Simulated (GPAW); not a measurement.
**STM contrast on Bi2Te2Se quintuple layer monolayer**

What would a tunnelling microscope show on Bi2Te2Se quintuple layer monolayer?

Main program and level: GPAW 26.7.0; GPAW, PAW setups; layer in a repeated cell with vacuum, relaxation of atoms and in-plane cell, in the first sound run; inputs show where later runs differ.

## Step 1: Set-up

The cell holds 5 atoms: 2 Te, 2 Bi and 1 Se. Its edges and angles: a = 4.350 Å, b = 4.350 Å, c = 21.200 Å, α = 90.0°, β = 90.0°, γ = 120.0°. Vacuum lies along c.

## Step 2: Relaxation

The atoms are relaxed first, since the surface dipole, and with it the work function, follows the positions of the outer layers.

run.py reads:

```python
import json
import numpy as np
from ase import Atoms
from ase.filters import FrechetCellFilter
from ase.optimize import BFGS
from gpaw import GPAW, PW

slab = Atoms(
    ['Te', 'Bi', 'Se', 'Bi', 'Te'],
    positions=[
        [-0.00000, 2.51147, 7.00000],
        [2.17500, 1.25574, 8.65000],
        [0.00000, 0.00000, 10.60000],
        [-0.00000, 2.51147, 12.55000],
        [2.17500, 1.25574, 14.20000]],
    cell=[[4.35, 0.0, 0.0], [-2.175, 3.76721, 0.0], [0.0, 0.0, 21.2]],
    pbc=[True, True, True])

slab.calc = GPAW(mode=PW(600), xc='PBE', kpts={'size': (9, 9, 1), 'gamma': True},
                 occupations={'name': 'fermi-dirac', 'width': 0.05}, nbands='160%',
                 convergence={'density': 1e-05}, maxiter=200,
                 symmetry={'tolerance': 1e-3}, txt='slab.txt')
result = {}
# The in-plane cell is free; stress needs a cell that repeats along all three vectors
path = []
opt = BFGS(FrechetCellFilter(slab, mask=[1, 1, 0, 0, 0, 1]), maxstep=0.2)
opt.attach(lambda: path.append((slab.get_potential_energy(), slab.positions.tolist(), slab.get_forces().tolist())))
result['relaxed'] = bool(opt.run(fmax=0.02, steps=45))
result['path'] = path
result['cell'] = slab.cell.tolist()
print('in-plane lattice', slab.cell.cellpar().round(4)[[0, 1, 5]])
energy = slab.get_potential_energy()
fermi = slab.calc.get_fermi_level()
v = slab.calc.get_electrostatic_potential().mean((0, 1)) - fermi
n = slab.calc.get_pseudo_density().mean((0, 1))
L = slab.cell[2, 2]
z = np.arange(len(v)) * L / len(v)
low, high = slab.positions[:, 2].min(), slab.positions[:, 2].max()
below, above = np.interp([low - 4.8, high + 4.8], z, v)
slopes = [np.interp(x, z, np.gradient(v, z)) for x in (low - 4.8, high + 4.8)]
eps = np.array([[slab.calc.get_eigenvalues(k, s) for k in range(len(slab.calc.get_ibz_k_points()))]
                for s in range(slab.calc.get_number_of_spins())]) - fermi
top, bottom = eps[eps < 0].max(), eps[eps > 0].min()
dipole = slab.get_dipole_moment()[2]
print(f'energy {energy:.4f} eV, Fermi level {fermi:.4f} eV, dipole {dipole:.5f} e A')
print(f'potential 4.8 A off the faces, from the Fermi level: lower {below:.4f} eV, upper {above:.4f} eV')
print(f'slope of the potential there: lower {slopes[0]:.5f}, upper {slopes[1]:.5f} eV/A')
print(f'nearest levels on the mesh: {top:.4f} and {bottom:.4f} eV')
print('magnetic moment', round(slab.get_magnetic_moment(), 3))
result.update(energy=energy, fermi=fermi, dipole=dipole, below=below, above=above, slopes=slopes, edges=[top, bottom],
              z=z.tolist(), v=v.tolist(), n=n.tolist(), positions=slab.positions.tolist(),
              forces=slab.get_forces(apply_constraint=False).tolist(), moments=slab.get_magnetic_moments().tolist())
json.dump(result, open('result.json', 'w'))
```

Run with:

```sh
$ OMP_NUM_THREADS=1 OPENBLAS_NUM_THREADS=1 python run.py
```

Log:

```text
Step          Energy          fmax
BFGS:    0      -20.638484        0.904178
BFGS:    1      -20.670648        0.726373
BFGS:    2      -20.726044        0.115720
BFGS:    3      -20.726635        0.114389
BFGS:    4      -20.728429        0.084400
BFGS:    5      -20.729519        0.052852
BFGS:    6      -20.729970        0.018832
in-plane lattice [  4.3347   4.3347 120.    ]
energy -20.7300 eV, Fermi level 0.0197 eV, dipole -0.00050 e A
potential 4.8 A off the faces, from the Fermi level: lower 4.9820 eV, upper 4.9820 eV
slope of the potential there: lower -0.00013, upper 0.00013 eV/A
nearest levels on the mesh: -0.5207 and 0.3680 eV
magnetic moment 0.0
```

Elapsed: 4 min, on 1 thread of AMD EPYC 9B45 (Zen 5), shared host; peak memory 0.55 GiB.

This step gave:

| Property | Result |
| --- | --- |
| dipole along the normal | -5.04e-4 e·Å |
| levels nearest the Fermi level on the mesh | -0.5207, 0.3680 eV from the Fermi level |

Electrostatic potential energy of an electron (without an applied field's), less the Fermi level, planar mean against z:

```
z (Å)  electrostatic potential energy of an electron (without an applied field's), less the Fermi level, planar mean (eV)
  0.0                                                                                                                4.98
  0.5                                                                                                                4.98
  1.0                                                                                                                4.98
  1.5                                                                                                                4.98
  2.0                                                                                                                4.98
  2.5                                                                                                                4.98
  3.0                                                                                                                4.98
  3.5                                                                                                                4.98
  4.0                                                                                                                4.97
  4.5                                                                                                                4.94
  5.0                                                                                                                4.80
  5.5                                                                                                                4.23
  6.0                                                                                                                2.02
  6.5                                                                                                               -5.14
  7.0                                                                                                               -12.3
  7.5                                                                                                               -5.46
  8.0                                                                                                               -3.90
  8.5                                                                                                               -11.4
  9.0                                                                                                               -10.4
  9.5                                                                                                               -2.11
 10.0                                                                                                               -1.76
 10.5                                                                                                               -9.63
 11.0                                                                                                               -4.47
 11.5                                                                                                              -0.811
 12.0                                                                                                               -6.62
 12.5                                                                                                               -13.1
 13.0                                                                                                               -6.30
 13.5                                                                                                               -3.48
 14.0                                                                                                               -10.4
 14.5                                                                                                               -9.33
 15.0                                                                                                             -0.0304
 15.5                                                                                                                3.66
 16.0                                                                                                                4.66
 16.5                                                                                                                4.90
 17.0                                                                                                                4.96
 17.5                                                                                                                4.98
 18.0                                                                                                                4.98
 18.5                                                                                                                4.98
 19.0                                                                                                                4.98
 19.5                                                                                                                4.98
 20.0                                                                                                                4.98
 20.5                                                                                                                4.98
 21.0                                                                                                                4.98
```

Table of pseudo valence density, planar mean by z:

z (Å), pseudo valence density, planar mean (e/Å³) and a bar:
```
      3.0      0.000 
      3.5      0.000 
      4.0      0.001 
      4.5      0.002 
      5.0      0.008 
      5.5      0.032 #
      6.0      0.110 ####
      6.5      0.198 #######
      7.0      0.095 ###
      7.5      0.255 #########
      8.0      0.284 ##########
      8.5      0.712 ########################
      9.0      0.639 ######################
      9.5      0.232 ########
     10.0      0.243 ########
     10.5      0.172 ######
     11.0      0.257 #########
     11.5      0.211 #######
     12.0      0.384 #############
     12.5      0.881 ##############################
     13.0      0.374 #############
     13.5      0.262 #########
     14.0      0.163 ######
     14.5      0.148 #####
     15.0      0.162 ######
     15.5      0.055 ##
     16.0      0.014 
     16.5      0.004 
     17.0      0.001 
     17.5      0.000 
     18.0      0.000
```

The relaxation lowered the energy of the cell by 0.0915 eV (energies extrapolated to zero smearing; the optimiser's log prints free energies). The largest force left on a free atom is 0.019 eV/Å.

(Part 1 of 2 ends here.)

[Logs are printed without paths, hosts, clocks, repeated set-up lines and the standing remarks that a program may print on its own settings, such as how far it seeks lower states.]

[Hosts, paths, dates, database ids (printed as entryN), source tags and the programs' standing remarks are cut or masked in the printed files.]
